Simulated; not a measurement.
# How many bands does the GW gap of WSSe/WSSe (bilayer of trigonal-prismatic sheets) need?

How do accuracy and time trade against each other in G0W0 on WSSe/WSSe (bilayer of trigonal-prismatic sheets)?

Calculated with an electronic-structure code; G0W0 on PBE, plane waves, PAW; PAW set soft_1.

### Step 1. The structure

The cell holds 6 atoms: 2 W, 2 S and 2 Se. Its edges and angles: a = 3.221 Å, b = 3.221 Å, c = 42.000 Å, α = 90.0°, β = 90.0°, γ = 120.0°. Regions: layer 1 (WSSe), 3 atoms (1 W, 1 S and 1 Se); layer 2 (WSSe), 3 atoms (1 W, 1 S and 1 Se). Vacuum lies along c.

The structure was relaxed with PBE-D3(BJ). The runs that relaxed it are not among those shown. Spin-orbit coupling is left out unless a step names it. The Coulomb interaction is cut off across the vacuum.

### Step 2. 224 empty bands, screening to 41 eV

Now the one-shot GW correction: screening in the RPA, then the self-energy of the levels asked for. This step takes PAW set soft_1 files.

The input, input.yaml:

```yaml
crystal:
  lattice:
    - [3.2206075182, 0.0, 0.0]
    - [-1.6103037591, 2.7891279264, 0.0]
    - [0.0, 0.0, 42.0]
  atoms:
    - { symbol: W, position: [0.3333333333, 0.6666666667, 0.4291374954] }
    - { symbol: S, position: [0.6666666667, 0.3333333333, 0.4657719506] }
    - { symbol: Se, position: [0.6666666667, 0.3333333333, 0.3882239616] }
    - { symbol: W, position: [0.6666666667, 0.3333333333, 0.5708793871] }
    - { symbol: S, position: [0.0, 0.0, 0.5342191129] }
    - { symbol: Se, position: [0.0, 0.0, 0.6117760384] }
  periodic: [true, true, false]
kpoints:
  mp_grid: { grid: [6, 6, 1] }
hamiltonian:
  xc: pbe
  pseudopotentials: { kind: paw, paw: { folder: soft_1 } }
scf:
  occupations: { method: fixed }
gw:
  n_empty_bands: 224
  ecut_chi: 41
  qp_bands: [v2, c2]
  qp_kpoints: band_edges
  screening: { model: contour_deformation }
```

Launch:

```bash
dft run input.yaml --threads 4 --pin off --max-ram 17510MiB --backend cpu --events-out ev --progress --plain --runs-dir out
```

Numbers of over 12 decimals in the logs are rounded to 6 here.

What it wrote:

```text
Engine: dft, aarch64-unknown-linux-gnu
Pseudopotentials: kind: paw
Pseudopotential: W, paw, valence charge 14, recommended cutoff 420 eV (normal), soft_1/W.paw
Pseudopotential: S, paw, valence charge 6, recommended cutoff 420 eV (normal), soft_1/S.paw
Pseudopotential: Se, paw, valence charge 16, recommended cutoff 420 eV (normal), soft_1/Se.paw
Functional definition: PBE
  parameter kappa = 0.804
  parameter beta = 0.066725
  exchange = pbe_x(kappa = kappa, mu = beta*pi^2/3)
  correlation = pbe_c(beta = beta)
Crystal: 6 atoms, lattice volume = 377.273 Å³
Basis set: ecut = 420 eV, 7485 PW (Γ)
Bands: 44, of which v1, the nominal top of the filled ones, is band 36 counted from 1 (35 counted from 0)
Symmetry: 6 space group operations
Space group: P3m1 (ITA 156), of the structure as read, at distance tolerance 7.2e-5 Å
k-points: 7 of 36 (time reversal used)
Non-local potential: W, projectors of the file, l = 0: 3, l = 1: 2, l = 2: 2, l = 3: 1
Non-local potential: S, projectors of the file, l = 0: 2, l = 1: 2, l = 2: 1
Non-local potential: Se, projectors of the file, l = 0: 2, l = 1: 2, l = 2: 3, l = 3: 1
PAW form: soft (Blöchl's): semilocal exchange-correlation on the pseudo side does not see the compensation charge
PAW one-centre angular grid: W, 590 points (default); XC on 64 Gauss nodes
PAW one-centre angular grid: S, 110 points (default); XC on 64 Gauss nodes
PAW one-centre angular grid: Se, 590 points (default); XC on 64 Gauss nodes
Initial density: superposition of atomic densities (neutral atoms: chi_scale 0, normalization atom)
Initial wavefunctions: pseudopotential atomic-orbital guess
Functional: x = pbe(κ = 0.804, μ = 0.219515), c = pbe(β = 0.066725)
SCF iter   1: F=—  HF=-33518.875920 eV  |F-HF|=—  |Δ(HF+E_count)|=         —  Δρ=2.21e-2  dr2=2.99e0  ethr=3.10e-3  ⟨swp⟩=6.9  Hψ=1496  notcnv=0  defer=36
preconditioner: auto → Resta (q_TF=auto, 2.070 Å⁻¹)  ε∞=2.7  [insulator: Δε(μ)=1.211 eV  Ē_g=8.836 eV  n_scr=26 (ndim 8)  ℏωp=11.5 eV  f_vac=0.685  ε∞_Penn≈2.7  vacuum switching on, ρ_ref=5.7e-3 e/Å³]
SCF iter   2: F=—  HF=-33518.331771 eV  |F-HF|=—  |Δ(HF+E_count)|=   5.44e-1  Δρ=1.12e-2  dr2=1.57e0  ethr=3.10e-3  ⟨swp⟩=4.0  Hψ=609  notcnv=0  defer=35
SCF iter   3: F=—  HF=-33518.274716 eV  |F-HF|=—  |Δ(HF+E_count)|=   5.71e-2  Δρ=7.40e-3  dr2=1.38e0  ethr=2.19e-3  ⟨swp⟩=4.4  Hψ=628  notcnv=0  defer=40
SCF iter   4: F=—  HF=-33518.146668 eV  |F-HF|=—  |Δ(HF+E_count)|=   1.28e-1  Δρ=2.65e-3  dr2=2.86e-2  ethr=1.92e-3  ⟨swp⟩=3.4  Hψ=451  notcnv=0  defer=40
SCF iter   5: F=—  HF=-33518.155688 eV  |F-HF|=—  |Δ(HF+E_count)|=   9.02e-3  Δρ=1.71e-3  dr2=1.13e-2  ethr=3.98e-5  ⟨swp⟩=4.3  Hψ=692  notcnv=0  defer=42
SCF iter   6: F=—  HF=-33518.153821 eV  |F-HF|=—  |Δ(HF+E_count)|=   1.87e-3  Δρ=4.14e-4  dr2=9.04e-4  ethr=1.57e-5  ⟨swp⟩=3.4  Hψ=609  notcnv=0  defer=41
SCF iter   7: F=—  HF=-33518.153997 eV  |F-HF|=—  |Δ(HF+E_count)|=   1.76e-4  Δρ=1.65e-4  dr2=2.04e-4  ethr=1.26e-6  ⟨swp⟩=2.9  Hψ=540  notcnv=0  defer=41
SCF iter   8: F=—  HF=-33518.154071 eV  |F-HF|=—  |Δ(HF+E_count)|=   7.44e-5  Δρ=1.15e-4  dr2=5.81e-4  ethr=2.83e-7  ⟨swp⟩=3.9  Hψ=628  notcnv=0  defer=42  recentre
SCF iter   9: F=—  HF=-33518.154032 eV  |F-HF|=—  |Δ(HF+E_count)|=   3.92e-5  Δρ=4.56e-5  dr2=2.08e-5  ethr=2.83e-7  ⟨swp⟩=2.7  Hψ=418  notcnv=0  defer=40
SCF iter  10: F=—  HF=-33518.154029 eV  |F-HF|=—  |Δ(HF+E_count)|=   2.73e-6  Δρ=1.76e-5  dr2=1.30e-6  ethr=2.89e-8  ⟨swp⟩=3.3  Hψ=520  notcnv=0  defer=39
SCF iter  11: F=—  HF=-33518.154028 eV  |F-HF|=—  |Δ(HF+E_count)|=   4.66e-7  Δρ=6.61e-6  dr2=2.06e-7  ethr=1.81e-9  ⟨swp⟩=3.0  Hψ=631  notcnv=0  defer=39
SCF iter  12: F=—  HF=-33518.154029 eV  |F-HF|=—  |Δ(HF+E_count)|=   1.12e-7  Δρ=2.94e-6  dr2=1.25e-7  ethr=1.39e-10  ⟨swp⟩=19.6  Hψ=1763  notcnv=0
SCF iter  13: F=—  HF=-33518.154029 eV  |F-HF|=—  |Δ(HF+E_count)|=   1.99e-8  Δρ=1.94e-6  dr2=1.01e-7  ethr=1.39e-10  ⟨swp⟩=3.0  Hψ=619  notcnv=0
SCF iter  14: F=-33518.154029 eV  HF=-33518.154029 eV  |F-HF|=1.46e-8  |Δ(HF+E_count)|=   3.66e-9  Δρ=8.06e-7  dr2=1.78e-8  ethr=1.39e-10  ⟨swp⟩=2.0  Hψ=574  notcnv=0
SCF 1 converged in 14 iterations: F = -33518.154029 eV  dr2 = 1.78e-8
  greatest PAW one-centre occupation: 1.000 electrons in one spin orbital (limit 2), on the Se atom at site 5 (counted from 0), in its partial waves of l = 2
NSCF: frozen V_eff on 7 k-points
G₀W₀ screening: q 1/7
[... further progress lines ...]
SCF converged after 14 iterations
Free energy (F): -33518.154029 eV
Harris-Foulkes:  -33518.154029 eV  (|F-HF|=1.46e-8)
Internal energy: -33518.154029 eV  (E = F + TS)
E sigma→0 (E₀):  -33518.154029 eV
Fermi energy:    -4.398304 eV
--- Per-component energies (eV) ---
  E_band       = -2258.188282
  E_kinetic    = 1279.421157
  E_local      = -334160.408797  (includes V_loc(G=0)·N_el)
  E_nonlocal   = -690.136400
  E_hartree    = 166421.385415
  E_xc         = -884.952947
  E_vxc        = -811.118726  (∫ρ·V_xc dr)
  E_paw        = -22632.094870  (= ΣΔE_a)
  E_vpaw       = -718.743432  (= ΣTr[D̂ρ^β])
  E_aug_tail   = -0.000431  (compensation charges beyond the density's cutoff)
  E_ewald      = 157148.632843
  E_smearing   = -0.000000  (= −TS)
  E_closure    = -0.000000  (closes the sum)
  Σ components = -33518.154029   (vs F -33518.154029, Δ=0.00e0)
--- Band table (eV; the first three rows and the last of 7) ---
  k-point 0: bands = [... 32 lower, -6.2034, -6.2034, -5.4940, -4.3983, -2.1568, -2.1568, -2.0008, -2.0008, ... 4 higher]
  k-point 1: bands = [... 32 lower, -6.5503, -6.3701, -5.6010, -5.1424, -2.9110, -2.7055, -2.3544, -2.2667, ... 4 higher]
  k-point 2: bands = [... 32 lower, -6.3327, -6.2871, -6.2280, -6.0784, -2.8494, -2.5957, -2.5949, -2.4620, ... 4 higher]
  k-point 6: bands = [... 32 lower, -7.4865, -7.3253, -5.0767, -4.9797, -3.2627, -3.1771, -2.0621, -1.9859, ... 4 higher]
--- G₀W₀: contour deformation, 7 samples at zero and on the imaginary axis and 1 off it, 36 q-points, 224 empty bands' worth ---
  eigenvalues of the whole cell's RPA ε∞ on this k-mesh (on a slab, of 1 + 4πα/V) = 1.2512, 5.2838, 5.2838; static W/v taken at q = 0 is 0.347430
  gw.qp_kpoints: band_edges: 5 of 7 stored k-points solved, in 1 pass; an edge of the gap read off the rows below is read off those points alone
    valence top: of the k-points left out ik 3 came nearest to being solved in a further pass, in band 36 (counted from 1, as in the quasiparticle table): it holds the edge there only if its correction is more favourable than any solved in that band by at least 1.491 eV; those differ by 0.118 eV
    conduction bottom: of the k-points left out ik 2 came nearest to being solved in a further pass, in band 37 (counted from 1, as in the quasiparticle table): it holds the edge there only if its correction is more favourable than any solved in that band by at least 0.523 eV; those differ by 0.202 eV
    ik  band        ε_KS         Σx   Σc(E_QP)       V_xc       Z   E_QP_lin       E_QP  E_QP is
     0    35     -5.4940   -18.2251     1.2732   -17.0629  0.7420    -5.3832    -5.3829  root
     0    36     -4.3983   -19.1526     1.0876   -18.3350  0.7514    -4.1294    -4.1283  root
     0    37     -2.1568   -13.8583    -3.5953   -18.3355  0.7461    -1.2504    -1.2749  root
     0    38     -2.1568   -13.8583    -3.5953   -18.3355  0.7461    -1.2504    -1.2749  root
     1    35     -5.6010   -18.8038     1.4140   -17.5380  0.7412    -5.4533    -5.4528  root
     1    36     -5.1424   -19.0081     1.3951   -17.8213  0.7471    -4.9349    -4.9341  root
     1    37     -2.9110   -12.9826    -3.2887   -16.9883  0.7543    -2.1802    -2.1940  root
     1    38     -2.7055   -13.2466    -3.3730   -17.3871  0.7539    -1.9207    -1.9379  root
     4    35     -5.8012   -19.2821     1.6825   -17.7564  0.7409    -5.6448    -5.6443  root
     4    36     -5.7025   -19.3307     1.6872   -17.8031  0.7407    -5.5434    -5.5429  root
     4    37     -3.3724   -13.1060    -3.1790   -16.9644  0.7566    -2.6819    -2.6930  root
     4    38     -3.0739   -13.5550    -3.3056   -17.6110  0.7533    -2.3087    -2.3236  root
     5    35     -5.6031   -18.6068     1.3981   -17.3477  0.7460    -5.4644    -5.4641  root
     5    36     -5.4827   -18.7156     1.4045   -17.4630  0.7461    -5.3312    -5.3308  root
     5    37     -2.7858   -14.5711    -3.4844   -18.8230  0.7453    -2.0009    -2.0183  root
     5    38     -2.5910   -14.7345    -3.5295   -19.0592  0.7430    -1.7755    -1.7958  root
     6    35     -5.0767   -18.6268     0.9097   -17.9090  0.7487    -4.8854    -4.8848  root
     6    36     -4.9797   -18.6628     0.9100   -17.9510  0.7488    -4.7821    -4.7815  root
     6    37     -3.2627   -15.6392    -3.3107   -19.7970  0.7472    -2.3959    -2.4155  root
     6    38     -3.1771   -15.6251    -3.3050   -19.7790  0.7473    -2.3083    -2.3282  root
```

The job ended after 1.9 min (4 threads of Arm Neoverse V1, shared host; peak memory 2.6 GiB; 7.4 min of CPU time).

Numbers from this step:

```
bands summed                                 : 260
plane waves in the screening matrix          : 229
q-points in the mesh                         : 36
G0W0 gap on the mesh                         : 1.435 eV
k of the valence top                         : 0, 0, 0
k of the conduction bottom                   : 0.1667, 0.1667, 0
starting gap on the mesh                     : 1.026 eV
Z at the valence top                         : 0.7514
Z at the conduction bottom                   : 0.7566
least direct G0W0 gap on the computed points : 2.366 eV
```

The gap on the mesh goes from 1.03 eV to 1.44 eV, a correction of +0.41 eV. Between the two edge states, bare exchange in place of the xc potential would open the gap by 4.68 eV, and correlation takes back 4.27 eV.

### Step 3. 556 empty bands, screening to 75 eV

Another rung: the empty bands reach about as high as the screening cutoff, so the two stay in balance.

input.yaml: that of step 2 with these lines changed.

```diff
@@ -20,5 +20,6 @@
   occupations: { method: fixed }
+  convergence: { dr2_threshold: 1.0e-10 }
 gw:
-  n_empty_bands: 224
-  ecut_chi: 41
+  n_empty_bands: 556
+  ecut_chi: 75.0
   qp_bands: [v2, c2]
```

What it wrote:

```text
[...]
Crystal: 6 atoms, lattice volume = 377.273 Å³
Basis set: ecut = 420 eV, 7485 PW (Γ)
Bands: 44, of which v1, the nominal top of the filled ones, is band 36 counted from 1 (35 counted from 0)
Symmetry: 6 space group operations
[...]
k-points: 7 of 36 (time reversal used)
[...]
SCF iter   1: F=—  HF=-33518.875920 eV  |F-HF|=—  |Δ(HF+E_count)|=         —  Δρ=2.21e-2  dr2=2.99e0  ethr=3.10e-3  ⟨swp⟩=6.9  Hψ=1496  notcnv=0  defer=36
[...]
SCF iter  16: F=-33518.154029 eV  HF=-33518.154029 eV  |F-HF|=1.67e-10  |Δ(HF+E_count)|=  4.37e-11  Δρ=1.11e-7  dr2=6.28e-11  ethr=1.00e-12  ⟨swp⟩=18.9  Hψ=2075  notcnv=0
SCF 1 converged in 16 iterations: F = -33518.154029 eV  dr2 = 6.28e-11
[...]
NSCF: frozen V_eff on 7 k-points
G₀W₀ screening: q 1/7
[... further progress lines ...]
SCF converged after 16 iterations
Free energy (F): -33518.154029 eV
[...]
Internal energy: -33518.154029 eV  (E = F + TS)
E sigma→0 (E₀):  -33518.154029 eV
Fermi energy:    -4.398274 eV
[...]
--- Band table (eV; the first three rows and the last of 7) ---
  k-point 0: bands = [... 32 lower, -6.2034, -6.2034, -5.4939, -4.3983, -2.1567, -2.1567, -2.0007, -2.0007, ... 4 higher]
  k-point 1: bands = [... 32 lower, -6.5502, -6.3700, -5.6010, -5.1423, -2.9109, -2.7054, -2.3543, -2.2666, ... 4 higher]
  k-point 2: bands = [... 32 lower, -6.3326, -6.2871, -6.2279, -6.0784, -2.8494, -2.5956, -2.5948, -2.4620, ... 4 higher]
  k-point 6: bands = [... 32 lower, -7.4865, -7.3252, -5.0767, -4.9797, -3.2626, -3.1771, -2.0621, -1.9858, ... 4 higher]
[...]
0    35     -5.4939   -18.2251     0.9930   -17.0629  0.7357    -5.6639    -5.6631  root
     0    36     -4.3983   -19.1526     0.7461   -18.3350  0.7432    -4.4698    -4.4697  root
     0    37     -2.1567   -13.8583    -3.9175   -18.3355  0.7386    -1.5884    -1.5971  root
     0    38     -2.1567   -13.8583    -3.9175   -18.3355  0.7386    -1.5884    -1.5971  root
     1    35     -5.6010   -18.8038     1.1207   -17.5380  0.7343    -5.7465    -5.7461  root
     1    36     -5.1423   -19.0081     1.0768   -17.8213  0.7395    -5.2525    -5.2523  root
     1    37     -2.9109   -12.9826    -3.5797   -16.9883  0.7479    -2.4806    -2.4849  root
     1    38     -2.7054   -13.2466    -3.6669   -17.3871  0.7477    -2.2259    -2.2317  root
[...]
6    35     -5.0767   -18.6268     0.6012   -17.9090  0.7423    -5.1935    -5.1933  root
     6    36     -4.9797   -18.6628     0.5994   -17.9510  0.7423    -5.0922    -5.0920  root
     6    37     -3.2626   -15.6392    -3.6472   -19.7970  0.7395    -2.7461    -2.7521  root
     6    38     -3.1771   -15.6251    -3.6429   -19.7790  0.7396    -2.6602    -2.6662  root
```

Wall time 11 min (4 threads); peak memory 7 GiB; 43 min of CPU time.

Numbers from this step:

| Item | Value |
| --- | --- |
| bands summed | 592 |
| plane waves in the screening matrix | 539 |
| q-points in the mesh | 36 |
| G0W0 gap on the mesh | 1.498 eV |
| k of the valence top | 0, 0, 0 |
| k of the conduction bottom | 0.1667, 0.1667, 0 |
| starting gap on the mesh | 1.026 eV |
| Z at the valence top | 0.7432 |
| Z at the conduction bottom | 0.7504 |
| least direct G0W0 gap on the computed points | 2.340 eV |

Against the run with 6×6×1 mesh, 224 empty bands, screening to 41 eV, PAW set soft_1 files, the gap moves by +0.06 eV.

### Step 4. Side by side

Times are wall times on 4 threads of Arm Neoverse V1, shared host, good to a factor of about two.

```tsv
mesh	files	frequency	bands summed	cutoff (eV)	start (eV)	G0W0 (eV)	time	host memory (GiB)
6×6×1	PAW set soft_1	contour deformation	260	41	1.026	1.435	1.9 min	2.6
6×6×1	PAW set soft_1	contour deformation	592	75	1.026	1.498	11 min	7.0
```

The parts of the quasiparticle energy at the two band edges (eV; QP = start + Σx + Σc − Vxc):

```tsv
run	edge	start	Σx	Σc	Vxc	Z	QP
260 bands	valence top	-4.40	-19.15	1.09	-18.34	0.75	-4.13
260 bands	conduction bottom	-3.37	-13.11	-3.18	-16.96	0.76	-2.69
592 bands	valence top	-4.40	-19.15	0.75	-18.34	0.74	-4.47
592 bands	conduction bottom	-3.37	-13.11	-3.46	-16.96	0.75	-2.97
```

### Step 5. Results

| Quantity | Value |
| --- | --- |
| 260 bands, 41 eV | 1.435 eV |
| 592 bands, 75 eV | 1.498 eV |
| estimated limit in bands and cutoff | 1.55 eV |
| mesh and start | 6×6×1, PBE |

**Reading.** A line in one over the bands through the two rungs gives 1.55 eV, +0.05 eV from the top rung; with two points alone it is an unchecked estimate. The rungs stand 0.11 eV (260 bands) and 0.05 eV (592 bands) from it. From 260 to 592 bands the gap moves by +0.06 eV while the time grows 5.7-fold. Σc changes by −0.34 eV at the valence top and −0.28 eV at the conduction bottom, so the levels themselves move more than the gap between them. The mesh in the plane is coarse for a sheet; gap and any exciton binding can still move on denser ones. The many-body steps are scalar-relativistic: spin-orbit coupling is not in them.

[Paths, hosts, dates, memory and timing lines, banners, echoed tables and standing remarks are left out of the program output.]

[Logs are printed without paths, hosts, clocks, repeated set-up lines and the standing remarks that a program may print on its own settings, such as how far it seeks lower states.]

[Runs of the session that timed out or met a known fault of the program may be left out.]

[Cells called generated may have been cut or substituted from an entry of the Crystallography Open Database or the Materials Project.]

[Hosts, paths, dates, database ids (printed as entryN), source tags and the programs' standing remarks are cut or masked in the printed files.]
